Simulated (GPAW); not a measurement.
## Cl/Al(110) in an electric field

How does Cl/Al(110) screen a perpendicular field?

Method: GPAW, PAW setups; slab in vacuum, relaxation, in the first sound run; inputs show where later runs differ, in GPAW 26.7.0.

**1. Starting point**

The cell holds 6 atoms: 5 Al and 1 Cl. Its edges and angles: a = 4.050 Å, b = 2.864 Å, c = 26.069 Å, α = 90.0°, β = 90.0°, γ = 90.0°. Vacuum lies along c.

Coordinates:

```
Al Cl
1.0
     4.05000    0.00000    0.00000
     0.00000    2.86378    0.00000
     0.00000    0.00000   26.06906
Al Cl
5 1
Direct
  0.00000 0.00000 0.34524
  0.50000 0.50000 0.40016
  0.00000 0.00000 0.45509
  0.50000 0.50000 0.51002
  0.00000 0.00000 0.56494
  0.00000 0.00000 0.65476
```

**2. Relaxation**

Forces are removed first; all later runs use this geometry. The lowest 3 atoms are held at bulk positions and keep their forces.

Contents of run.py:

```python
import json
import numpy as np
from ase import Atoms
from ase.constraints import FixAtoms
from ase.optimize import BFGS
from gpaw import GPAW, PW

slab = Atoms(
    ['Al', 'Al', 'Al', 'Al', 'Al', 'Cl'],
    positions=[
        [0.00000, 0.00000, 9.00000],
        [2.02500, 1.43189, 10.43189],
        [0.00000, 0.00000, 11.86378],
        [2.02500, 1.43189, 13.29567],
        [0.00000, 0.00000, 14.72756],
        [0.00000, 0.00000, 17.06906]],
    cell=[[4.05, 0.0, 0.0], [0.0, 2.86378, 0.0], [0.0, 0.0, 26.06906]],
    pbc=[True, True, False])

slab.calc = GPAW(mode=PW(400), xc='PBE', kpts={'size': (8, 11, 1), 'gamma': True},
                 occupations={'name': 'fermi-dirac', 'width': 0.1}, nbands='200%',
                 convergence={'density': 1e-05}, maxiter=200,
                 poissonsolver={'dipolelayer': 'xy'},
                 symmetry={'tolerance': 1e-3, 'extra_ids': [1, 1, 1, 0, 0, 0]}, txt='slab.txt')
result = {}
slab.set_constraint(FixAtoms([0, 1, 2]))
path = []
opt = BFGS(slab, maxstep=0.2)
opt.attach(lambda: path.append((slab.get_potential_energy(), slab.positions.tolist(), slab.get_forces().tolist())))
result['relaxed'] = bool(opt.run(fmax=0.03, steps=40))
result['path'] = path
energy = slab.get_potential_energy()
fermi = slab.calc.get_fermi_level()
v = slab.calc.get_electrostatic_potential().mean((0, 1)) - fermi
n = slab.calc.get_pseudo_density().mean((0, 1))
L = slab.cell[2, 2]
z = np.arange(len(v)) * L / len(v)
low, high = slab.positions[:, 2].min(), slab.positions[:, 2].max()
below, above = np.interp([low - 6.8, high + 6.8], z, v)
slopes = [np.interp(x, z, np.gradient(v, z)) for x in (low - 6.8, high + 6.8)]
eps = np.array([[slab.calc.get_eigenvalues(k, s) for k in range(len(slab.calc.get_ibz_k_points()))]
                for s in range(slab.calc.get_number_of_spins())]) - fermi
top, bottom = eps[eps < 0].max(), eps[eps > 0].min()
dipole = slab.get_dipole_moment()[2]
print(f'energy {energy:.4f} eV, Fermi level {fermi:.4f} eV, dipole {dipole:.5f} e A')
print(f'potential 6.8 A off the faces, from the Fermi level: lower {below:.4f} eV, upper {above:.4f} eV')
print(f'slope of the potential there: lower {slopes[0]:.5f}, upper {slopes[1]:.5f} eV/A')
print(f'nearest levels on the mesh: {top:.4f} and {bottom:.4f} eV')
print('magnetic moment', round(slab.get_magnetic_moment(), 3))
result.update(energy=energy, fermi=fermi, dipole=dipole, below=below, above=above, slopes=slopes, edges=[top, bottom],
              z=z.tolist(), v=v.tolist(), n=n.tolist(), positions=slab.positions.tolist(),
              forces=slab.get_forces(apply_constraint=False).tolist(), moments=slab.get_magnetic_moments().tolist())
json.dump(result, open('result.json', 'w'))
```

Command:

```sh
$ OMP_NUM_THREADS=1 OPENBLAS_NUM_THREADS=1 python run.py
```

The log of the run:

```text
Step          Energy          fmax
BFGS:    0      -20.527208        1.413688
BFGS:    1      -20.574503        1.277968
BFGS:    2      -20.571997        2.307024
BFGS:    3      -20.674016        0.650656
BFGS:    4      -20.689662        0.323069
BFGS:    5      -20.693666        0.261098
BFGS:    6      -20.695190        0.253817
BFGS:    7      -20.705943        0.081631
BFGS:    8      -20.706105        0.079693
BFGS:    9      -20.708609        0.150698
BFGS:   10      -20.710206        0.139709
BFGS:   11      -20.711180        0.044545
BFGS:   12      -20.711259        0.009737
energy -20.6681 eV, Fermi level -1.1117 eV, dipole -0.12800 e A
potential 6.8 A off the faces, from the Fermi level: lower 4.0421 eV, upper 6.0415 eV
slope of the potential there: lower -0.00011, upper 0.00000 eV/A
nearest levels on the mesh: -0.0173 and 0.0122 eV
magnetic moment 0.0
```

Elapsed: 13 min, on 1 thread of Arm Neoverse V2, shared host; peak memory 0.29 GiB.

Relaxation path:

| step | energy less that of the first step (eV) | largest force (eV/Å) |
| --- | --- | --- |
| 1 | 0.0000 | 1.4137 |
| 2 | -0.0476 | 1.2780 |
| 3 | -0.0511 | 2.3070 |
| 4 | -0.1464 | 0.6507 |
| 5 | -0.1622 | 0.3231 |
| 6 | -0.1666 | 0.2611 |
| 7 | -0.1680 | 0.2538 |
| 8 | -0.1776 | 0.0816 |
| 9 | -0.1778 | 0.0797 |
| 10 | -0.1803 | 0.1507 |
| 11 | -0.1818 | 0.1397 |
| 12 | -0.1826 | 0.0445 |
| 13 | -0.1827 | 0.0097 |

The atoms that moved most (Å):

| atom | dx | dy | dz | length |
| --- | --- | --- | --- | --- |
| Cl6 | 0.000 | 0.000 | -0.234 | 0.234 |
| Al4 | 0.000 | 0.000 | 0.032 | 0.032 |
| Al5 | 0.000 | 0.000 | -0.022 | 0.022 |

The relaxed structure:

```
Al Cl
1.0
     4.05000    0.00000    0.00000
     0.00000    2.86378    0.00000
     0.00000    0.00000   26.06906
Al Cl
5 1
Cartesian
  0.0000 0.0000 9.0000
  2.0250 1.4319 10.4319
  0.0000 0.0000 11.8638
  2.0250 1.4319 13.3278
  0.0000 0.0000 14.7059
  0.0000 0.0000 16.8349
```

Numbers from this step:

```
dipole along the normal                    : -0.1280 e·Å
levels nearest the Fermi level on the mesh : -0.01730, 0.01217 eV from the Fermi level
upper work function                        : 6.042 eV
lower work function                        : 4.042 eV
```

The electrostatic potential energy of an electron (without an applied field's), less the Fermi level, planar mean oscillates, so the rows of the table below give means over windows of 1 Å about each position, cut where the curve ends. Its maxima inside the range that stand out by 2 % of the span (Å: eV): 9.7: -4.97, 11.2: -5.01, 12.6: -4.69, 14.0: -5.35, 16.0: 2.43, 24.3: 6.04. Its minima: 9.1: -8.87, 10.4: -9.31, 11.9: -9.25, 13.3: -9.36, 14.7: -9.13, 16.8: -11.4.

The electrostatic potential energy of an electron (without an applied field's), less the Fermi level, planar mean by z; means over each step:

| z (Å) | electrostatic potential energy of an electron (without an applied field's), less the Fermi level, planar mean (eV) |
| --- | --- |
| 0 | 4.41 |
| 1 | 4.04 |
| 2 | 4.04 |
| 3 | 4.04 |
| 4 | 4.04 |
| 5 | 4.04 |
| 6 | 4.02 |
| 7 | 3.74 |
| 8 | 0.902 |
| 9 | -7.10 |
| 10 | -6.80 |
| 11 | -6.45 |
| 12 | -7.58 |
| 13 | -7.07 |
| 14 | -6.60 |
| 15 | -5.65 |
| 16 | 0.730 |
| 17 | -6.09 |
| 18 | 4.99 |
| 19 | 6.01 |
| 20 | 6.04 |
| 21 | 6.04 |
| 22 | 6.04 |
| 23 | 6.04 |
| 24 | 6.04 |
| 25 | 6.04 |

The pseudo valence density, planar mean oscillates, so the rows of the table below give means over windows of 1 Å about each position, cut where the curve ends. Its maxima inside the range that stand out by 2 % of the span (Å: e/Å³): 8.6: 0.123, 9.8: 0.200, 11.1: 0.200, 12.5: 0.199, 14.0: 0.214, 16.5: 0.394, 17.1: 0.400. Its minima: 9.0: 0.115, 10.4: 0.149, 11.9: 0.147, 13.3: 0.147, 14.8: 0.103, 16.9: 0.377.

Table of pseudo valence density, planar mean by z; means over each step:

z (Å), pseudo valence density, planar mean (e/Å³) and a bar:
```
        4      0.000 
        5      0.000 
        6      0.001 
        7      0.010 #
        8      0.069 ######
        9      0.137 ###########
       10      0.182 ###############
       11      0.186 ###############
       12      0.172 ##############
       13      0.176 ###############
       14      0.192 ################
       15      0.113 #########
       16      0.222 ##################
       17      0.362 ##############################
       18      0.071 ######
       19      0.002 
       20      0.000 
       21      0.000
```

The relaxation lowered the energy of the cell by 0.183 eV (energies extrapolated to zero smearing; the optimiser's log prints free energies). The largest force left on a free atom is 0.0097 eV/Å.

**3. Plane waves, PBE**

With the geometry fixed, the planar mean of the potential gives the vacuum level on each side.

This step: GPAW, PAW setups; slab in vacuum (GPAW 26.7.0).

Changes to run.py since step 2:

```diff
@@ -3,4 +3,2 @@
 from ase import Atoms
-from ase.constraints import FixAtoms
-from ase.optimize import BFGS
 from gpaw import GPAW, PW
@@ -13,5 +11,5 @@
         [0.00000, 0.00000, 11.86378],
-        [2.02500, 1.43189, 13.29567],
-        [0.00000, 0.00000, 14.72756],
-        [0.00000, 0.00000, 17.06906]],
+        [2.02500, 1.43189, 13.32780],
+        [-0.00000, 0.00000, 14.70593],
+        [-0.00000, 0.00000, 16.83488]],
     cell=[[4.05, 0.0, 0.0], [0.0, 2.86378, 0.0], [0.0, 0.0, 26.06906]],
@@ -23,10 +21,4 @@
                  poissonsolver={'dipolelayer': 'xy'},
-                 symmetry={'tolerance': 1e-3, 'extra_ids': [1, 1, 1, 0, 0, 0]}, txt='slab.txt')
+                 symmetry={'tolerance': 1e-3}, txt='slab.txt')
 result = {}
-slab.set_constraint(FixAtoms([0, 1, 2]))
-path = []
-opt = BFGS(slab, maxstep=0.2)
-opt.attach(lambda: path.append((slab.get_potential_energy(), slab.positions.tolist(), slab.get_forces().tolist())))
-result['relaxed'] = bool(opt.run(fmax=0.03, steps=40))
-result['path'] = path
 energy = slab.get_potential_energy()
```

The log of the run:

```text
energy -20.6681 eV, Fermi level -1.1117 eV, dipole -0.12811 e A
potential 6.8 A off the faces, from the Fermi level: lower 4.0420 eV, upper 6.0415 eV
slope of the potential there: lower -0.00010, upper -0.00001 eV/A
nearest levels on the mesh: -0.0172 and 0.0122 eV
magnetic moment 0.0
```

Run time: 75 s. Hardware: 1 thread; peak memory 0.28 GiB.

Numbers from this step:

```yaml
dipole_along_the_normal: -0.1281 e·Å
levels_nearest_the_fermi_level_on_the_mesh: -0.01723, 0.01216 eV from the Fermi level
upper_work_function: 6.041 eV
```

The electrostatic potential energy of an electron (without an applied field's), less the Fermi level, planar mean oscillates, so the rows of the table below give means over windows of 1 Å about each position, cut where the curve ends. Its maxima inside the range that stand out by 2 % of the span (Å: eV): 9.7: -4.97, 11.2: -5.01, 12.6: -4.69, 14.0: -5.35, 16.0: 2.43, 24.3: 6.04. Its minima: 9.1: -8.87, 10.4: -9.31, 11.9: -9.25, 13.3: -9.36, 14.7: -9.13, 16.8: -11.4.

Table of electrostatic potential energy of an electron (without an applied field's), less the Fermi level, planar mean by z; means over each step:

(Unchanged from step 2.)

The pseudo valence density, planar mean oscillates, so the rows of the table below give means over windows of 0.5 Å about each position, cut where the curve ends. Its maxima inside the range that stand out by 2 % of the span (Å: e/Å³): 8.55: 0.123, 9.80: 0.200, 11.05: 0.200, 12.51: 0.199, 13.97: 0.214, 16.48: 0.394, 17.10: 0.400. Its minima: 8.97: 0.115, 10.43: 0.149, 11.89: 0.147, 13.35: 0.147, 14.81: 0.103, 16.89: 0.377.

Table of pseudo valence density, planar mean by z; means over each step:

| z (Å) | pseudo valence density, planar mean (e/Å³) |
| --- | --- |
| 4.5 | 1.6e-5 |
| 5.0 | 5.7e-5 |
| 5.5 | 2.1e-4 |
| 6.0 | 7.2e-4 |
| 6.5 | 0.00266 |
| 7.0 | 0.00876 |
| 7.5 | 0.0270 |
| 8.0 | 0.0679 |
| 8.5 | 0.114 |
| 9.0 | 0.128 |
| 9.5 | 0.182 |
| 10.0 | 0.188 |
| 10.5 | 0.163 |
| 11.0 | 0.194 |
| 11.5 | 0.180 |
| 12.0 | 0.164 |
| 12.5 | 0.195 |
| 13.0 | 0.174 |
| 13.5 | 0.170 |
| 14.0 | 0.206 |
| 14.5 | 0.152 |
| 15.0 | 0.107 |
| 15.5 | 0.116 |
| 16.0 | 0.207 |
| 16.5 | 0.372 |
| 17.0 | 0.381 |
| 17.5 | 0.229 |
| 18.0 | 0.0531 |
| 18.5 | 0.00966 |
| 19.0 | 0.00155 |
| 19.5 | 2.7e-4 |
| 20.0 | 5.0e-5 |
| 20.5 | 8.5e-6 |

Force by atom:

| atom | x (eV/Å) | y (eV/Å) | z (eV/Å) | size |
| --- | --- | --- | --- | --- |
| Al1 | 0.000 | 0.000 | 0.272 | 0.272 |
| Al2 | 0.000 | 0.000 | -0.065 | 0.065 |
| Al3 | 0.000 | 0.000 | -0.210 | 0.210 |
| Al4 | 0.000 | 0.000 | 0.002 | 0.002 |
| Al5 | 0.000 | 0.000 | -0.008 | 0.008 |
| Cl6 | 0.000 | 0.000 | 0.009 | 0.009 |

The potential is flat to 9.6e-5 eV/Å where it is read, so the vacuum is wide enough.

**4. Field on**

A uniform field along the normal polarises the slab; the atoms stay fixed, so this is the electronic response alone.

Changes to run.py since step 3:

```diff
@@ -4,2 +4,3 @@
 from gpaw import GPAW, PW
+from gpaw.external import ConstantElectricField
 
@@ -21,2 +22,3 @@
                  poissonsolver={'dipolelayer': 'xy'},
+                 external=ConstantElectricField(-0.2, [0, 0, 1]),
                  symmetry={'tolerance': 1e-3}, txt='slab.txt')
```

The log of the run:

```text
energy -20.7067 eV, Fermi level -1.0421 eV, dipole -0.25636 e A
potential 6.8 A off the faces, from the Fermi level: lower 2.9306 eV, upper 6.9316 eV
slope of the potential there: lower -0.00016, upper -0.00005 eV/A
nearest levels on the mesh: -0.0333 and 0.0128 eV
magnetic moment 0.0
```

Run time: 98 s. Hardware: 1 thread; peak memory 0.35 GiB.

This step gave:

```yaml
dipole_along_the_normal: -0.2564 e·Å
levels_nearest_the_fermi_level_on_the_mesh: -0.03330, 0.01281 eV from the Fermi level
potential_below_the_slab_the_applied_field_s_own_ramp_left_out: 2.931 eV from the Fermi level
potential_above_the_slab_the_applied_field_s_own_ramp_left_out: 6.932 eV from the Fermi level
```

The electrostatic potential energy of an electron (without an applied field's), less the Fermi level, planar mean oscillates, so the rows of the table below give means over windows of 1 Å about each position, cut where the curve ends. Its maxima inside the range that stand out by 2 % of the span (Å: eV): 9.7: -5.64, 11.2: -5.38, 12.6: -4.77, 14.0: -5.16, 16.0: 2.99, 24.3: 6.93. Its minima: 9.1: -9.66, 10.4: -9.84, 11.9: -9.48, 13.3: -9.29, 14.7: -8.80, 16.8: -10.6.

Electrostatic potential energy of an electron (without an applied field's), less the Fermi level, planar mean against z; means over each step:

z (Å), electrostatic potential energy of an electron (without an applied field's), less the Fermi level, planar mean (eV) and a bar from the least value:
```
        0        3.7 #######################
        1        2.9 ######################
        2        2.9 ######################
        3        2.9 ######################
        4        2.9 ######################
        5        2.9 ######################
        6        2.9 ######################
        7        2.7 #####################
        8       -0.1 ################
        9       -7.9 
       10       -7.4 #
       11       -6.9 ##
       12       -7.8 
       13       -7.1 ##
       14       -6.4 ###
       15       -5.3 #####
       16        1.3 ###################
       17       -5.3 #####
       18        5.9 ############################
       19        6.9 ##############################
       20        6.9 ##############################
       21        6.9 ##############################
       22        6.9 ##############################
       23        6.9 ##############################
       24        6.9 ##############################
       25        6.9 ##############################
```

Force by atom:

| atom | x (eV/Å) | y (eV/Å) | z (eV/Å) | size |
| --- | --- | --- | --- | --- |
| Al1 | 0.000 | 0.000 | 0.268 | 0.268 |
| Al2 | 0.000 | 0.000 | -0.068 | 0.068 |
| Al3 | 0.000 | 0.000 | -0.209 | 0.209 |
| Al4 | 0.000 | 0.000 | 0.007 | 0.007 |
| Al5 | 0.000 | 0.000 | -0.027 | 0.027 |
| Cl6 | 0.000 | 0.000 | 0.029 | 0.029 |

The dipole is now -0.256 e Å, against -0.13 in the run without a field.

**5. Field on**

Changes to run.py since step 4:

```diff
@@ -22,3 +22,3 @@
                  poissonsolver={'dipolelayer': 'xy'},
-                 external=ConstantElectricField(-0.2, [0, 0, 1]),
+                 external=ConstantElectricField(-0.1, [0, 0, 1]),
                  symmetry={'tolerance': 1e-3}, txt='slab.txt')
```

The log of the run:

```text
energy -20.6842 eV, Fermi level -1.0765 eV, dipole -0.19229 e A
potential 6.8 A off the faces, from the Fermi level: lower 3.4852 eV, upper 6.4862 eV
slope of the potential there: lower -0.00013, upper -0.00003 eV/A
nearest levels on the mesh: -0.0252 and 0.0125 eV
magnetic moment 0.0
```

Run time: 1.8 min. Hardware: 1 thread; peak memory 0.35 GiB.

Numbers from this step:

```yaml
dipole_along_the_normal: -0.1923 e·Å
levels_nearest_the_fermi_level_on_the_mesh: -0.02520, 0.01249 eV from the Fermi level
potential_below_the_slab_the_applied_field_s_own_ramp_left_out: 3.485 eV from the Fermi level
potential_above_the_slab_the_applied_field_s_own_ramp_left_out: 6.486 eV from the Fermi level
```

The electrostatic potential energy of an electron (without an applied field's), less the Fermi level, planar mean oscillates, so the rows of the table below give means over windows of 1 Å about each position, cut where the curve ends. Its maxima inside the range that stand out by 2 % of the span (Å: eV): 9.7: -5.31, 11.2: -5.20, 12.6: -4.73, 14.0: -5.25, 16.0: 2.71, 24.3: 6.49. Its minima: 9.1: -9.27, 10.4: -9.58, 11.9: -9.36, 13.3: -9.32, 14.7: -8.96, 16.8: -11.0.

Table of electrostatic potential energy of an electron (without an applied field's), less the Fermi level, planar mean by z; means over each step:

| z (Å) | electrostatic potential energy of an electron (without an applied field's), less the Fermi level, planar mean (eV) |
| --- | --- |
| 0 | 4.04 |
| 1 | 3.49 |
| 2 | 3.49 |
| 3 | 3.49 |
| 4 | 3.49 |
| 5 | 3.48 |
| 6 | 3.46 |
| 7 | 3.20 |
| 8 | 0.406 |
| 9 | -7.50 |
| 10 | -7.10 |
| 11 | -6.65 |
| 12 | -7.68 |
| 13 | -7.08 |
| 14 | -6.50 |
| 15 | -5.45 |
| 16 | 1.02 |
| 17 | -5.71 |
| 18 | 5.42 |
| 19 | 6.45 |
| 20 | 6.48 |
| 21 | 6.49 |
| 22 | 6.49 |
| 23 | 6.49 |
| 24 | 6.49 |
| 25 | 6.49 |

Force by atom:

| atom | x (eV/Å) | y (eV/Å) | z (eV/Å) | size |
| --- | --- | --- | --- | --- |
| Al1 | 0.000 | 0.000 | 0.270 | 0.270 |
| Al2 | 0.000 | 0.000 | -0.066 | 0.066 |
| Al3 | 0.000 | 0.000 | -0.209 | 0.209 |
| Al4 | 0.000 | 0.000 | 0.004 | 0.004 |
| Al5 | 0.000 | 0.000 | -0.018 | 0.018 |
| Cl6 | 0.000 | 0.000 | 0.018 | 0.018 |

The dipole is now -0.192 e Å, against -0.13 in the run without a field.

**6. In a field**

Changes to run.py since step 5:

```diff
@@ -22,3 +22,3 @@
                  poissonsolver={'dipolelayer': 'xy'},
-                 external=ConstantElectricField(-0.1, [0, 0, 1]),
+                 external=ConstantElectricField(-0.05, [0, 0, 1]),
                  symmetry={'tolerance': 1e-3}, txt='slab.txt')
```

The log of the run:

```text
energy -20.6753 eV, Fermi level -1.0940 eV, dipole -0.16022 e A
potential 6.8 A off the faces, from the Fermi level: lower 3.7633 eV, upper 6.2638 eV
slope of the potential there: lower -0.00011, upper -0.00002 eV/A
nearest levels on the mesh: -0.0211 and 0.0123 eV
magnetic moment 0.0
```

Elapsed: 1.7 min, on 1 thread; peak memory 0.35 GiB.

**7. Field on**

Changes to run.py since step 6:

```diff
@@ -22,3 +22,3 @@
                  poissonsolver={'dipolelayer': 'xy'},
-                 external=ConstantElectricField(-0.05, [0, 0, 1]),
+                 external=ConstantElectricField(0.05, [0, 0, 1]),
                  symmetry={'tolerance': 1e-3}, txt='slab.txt')
```

The log of the run:

```text
energy -20.6624 eV, Fermi level -1.1296 eV, dipole -0.09599 e A
potential 6.8 A off the faces, from the Fermi level: lower 4.3212 eV, upper 5.8193 eV
slope of the potential there: lower -0.00008, upper 0.00000 eV/A
nearest levels on the mesh: -0.0133 and 0.0120 eV
magnetic moment 0.0
```

Wall time 1.8 min (1 thread); peak memory 0.35 GiB.

The electrostatic potential energy of an electron (without an applied field's), less the Fermi level, planar mean oscillates, so the rows of the table below give means over windows of 1.46 Å about each position, cut where the curve ends. Its maxima inside the range that stand out by 2 % of the span (Å: eV): 9.7: -4.81, 11.2: -4.92, 12.6: -4.67, 14.0: -5.39, 16.0: 2.29, 24.3: 5.82. Its minima: 9.1: -8.67, 10.4: -9.18, 11.9: -9.19, 13.3: -9.37, 14.7: -9.22, 16.8: -11.5.

Table of electrostatic potential energy of an electron (without an applied field's), less the Fermi level, planar mean by z; means over each step:

| z (Å) | electrostatic potential energy of an electron (without an applied field's), less the Fermi level, planar mean (eV) |
| --- | --- |
| 0.73 | 4.42 |
| 2.19 | 4.32 |
| 3.65 | 4.32 |
| 5.11 | 4.32 |
| 6.57 | 4.19 |
| 8.03 | 0.419 |
| 9.49 | -6.71 |
| 10.95 | -6.98 |
| 12.41 | -6.83 |
| 13.87 | -7.38 |
| 15.33 | -2.69 |
| 16.79 | -4.52 |
| 18.25 | 5.14 |
| 19.71 | 5.81 |
| 21.17 | 5.82 |
| 22.63 | 5.82 |
| 24.09 | 5.82 |
| 25.55 | 5.76 |

**8. Field on**

Changes to run.py since step 7:

```diff
@@ -22,3 +22,3 @@
                  poissonsolver={'dipolelayer': 'xy'},
-                 external=ConstantElectricField(0.05, [0, 0, 1]),
+                 external=ConstantElectricField(0.1, [0, 0, 1]),
                  symmetry={'tolerance': 1e-3}, txt='slab.txt')
```

The log of the run:

```text
energy -20.6584 eV, Fermi level -1.1478 eV, dipole -0.06384 e A
potential 6.8 A off the faces, from the Fermi level: lower 4.6011 eV, upper 5.5974 eV
slope of the potential there: lower -0.00006, upper 0.00001 eV/A
nearest levels on the mesh: -0.0094 and 0.0118 eV
magnetic moment 0.0
```

Elapsed: 1.8 min, on 1 thread; peak memory 0.35 GiB.

The dipole is now -0.0638 e Å, against -0.13 in the run without a field.

(Part 1 of 2 ends here.)

[Logs are printed without paths, hosts, clocks, repeated set-up lines and the standing remarks that a program may print on its own settings, such as how far it seeks lower states.]

[Hosts, paths, dates, database ids (printed as entryN), source tags and the programs' standing remarks are cut or masked in the printed files.]
